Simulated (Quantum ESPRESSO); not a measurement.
Records of electronic-structure calculations.

```cif
data_agb
_symmetry_space_group_name_H-M 'Pm-3m'
_symmetry_Int_Tables_number 221
_cell_length_a 2.8319
_cell_length_b 2.8319
_cell_length_c 2.8319
_cell_angle_alpha 90.000
_cell_angle_beta 90.000
_cell_angle_gamma 90.000
_cell_volume 22.71
loop_
_atom_site_label
_atom_site_type_symbol
_atom_site_symmetry_multiplicity
_atom_site_Wyckoff_symbol
_atom_site_fract_x
_atom_site_fract_y
_atom_site_fract_z
_atom_site_occupancy
B1 B 1 b 0.50000 0.50000 0.50000 1
Ag1 Ag 1 a 0.00000 0.00000 0.00000 1
_calc_subject 'AgB (Pm-3m): phonons by linear response'
_calc_method 'DFT LDA, scalar-relativistic, plane waves, JTH PAW pseudopotentials'
_calc_program 'Quantum ESPRESSO 7.5'
_calc_settings_of_one_run 'cutoff 40 Ry, 12×12×12 k-mesh, Marzari-Vanderbilt occupations, smearing width 0.02 Ry, response threshold 1.00e-18, electron phonon on, 4×4×4 q-mesh'
_calc_notes 'The structure was built from a prototype and need not be the compound’s stable phase. The most unstable solved mode lies at q = (-0.5, -0.5, -0.5), on the zone boundary, so the distortion that it points to doubles the cell. These are harmonic frequencies at zero temperature: anharmonic shifts and linewidths and thermal expansion are left out. In a metal the frequencies hang on the k mesh and the smearing, most of all near Kohn anomalies.'
_calc_space_group_after_relaxation 'Pm-3m'
_calc_volume_per_atom '11.4 Å³'
_calc_highest_optical_zone_centre_mode_no_lo_to_term '179.4 cm⁻¹'
_calc_q_mesh '4×4×4'
_calc_lowest_mode_on_the_q_mesh_acoustic_ones_at_the_zone_centre_apart '-216.3 cm⁻¹'
_calc_imaginary_modes_on_the_q_mesh 'yes'
```

Measured cost of this study's runs, whether or not they are used above (LDA, AgB, 2 atoms, cutoff 40 Ry), on shared hosts:

| program | run | k-mesh | q-mesh | hardware | wall time |
| --- | --- | --- | --- | --- | --- |
| Quantum ESPRESSO's pw.x | SCF | 6×6×6 | – | 4 MPI ranks of Arm Neoverse V2 | 1.7 s |
| Quantum ESPRESSO's pw.x | cell relaxation | 10×10×10 | – | 4 MPI ranks of Arm Neoverse V2 | 18 s |
| Quantum ESPRESSO's pw.x | SCF | 12×12×12 | – | 4 MPI ranks of Arm Neoverse V2 | 3.5 s |
| Quantum ESPRESSO's pw.x | SCF | 24×24×24 | – | 4 MPI ranks of Arm Neoverse V2 | 11 s |
| Quantum ESPRESSO's ph.x | phonons by linear response | 12×12×12 | 4×4×4 | 4 MPI ranks of Arm Neoverse V2 | 16 min |
| Quantum ESPRESSO's q2r.x | real-space force constants | 12×12×12 | 4×4×4 | 1 thread of Arm Neoverse V2 | 0.48 s |
| Quantum ESPRESSO's matdyn.x | phonon dispersion | 12×12×12 | 4×4×4 | 1 thread of Arm Neoverse V2 | 0.46 s |
| Quantum ESPRESSO's matdyn.x | phonon density of states, Eliashberg function | 12×12×12 | 4×4×4 | 1 thread of Arm Neoverse V2 | 25 s |

Each time is that of one step. Some steps read the files of earlier runs, which need not all be listed here.

[Host names and launcher messages were left out of these logs when they were recorded.]

[Logs are printed without paths, hosts, clocks, repeated set-up lines and the standing remarks that a program may print on its own settings, such as how far it seeks lower states.]

[Hosts, paths, dates, database ids (printed as entryN), source tags and the programs' standing remarks are cut or masked in the printed files.]
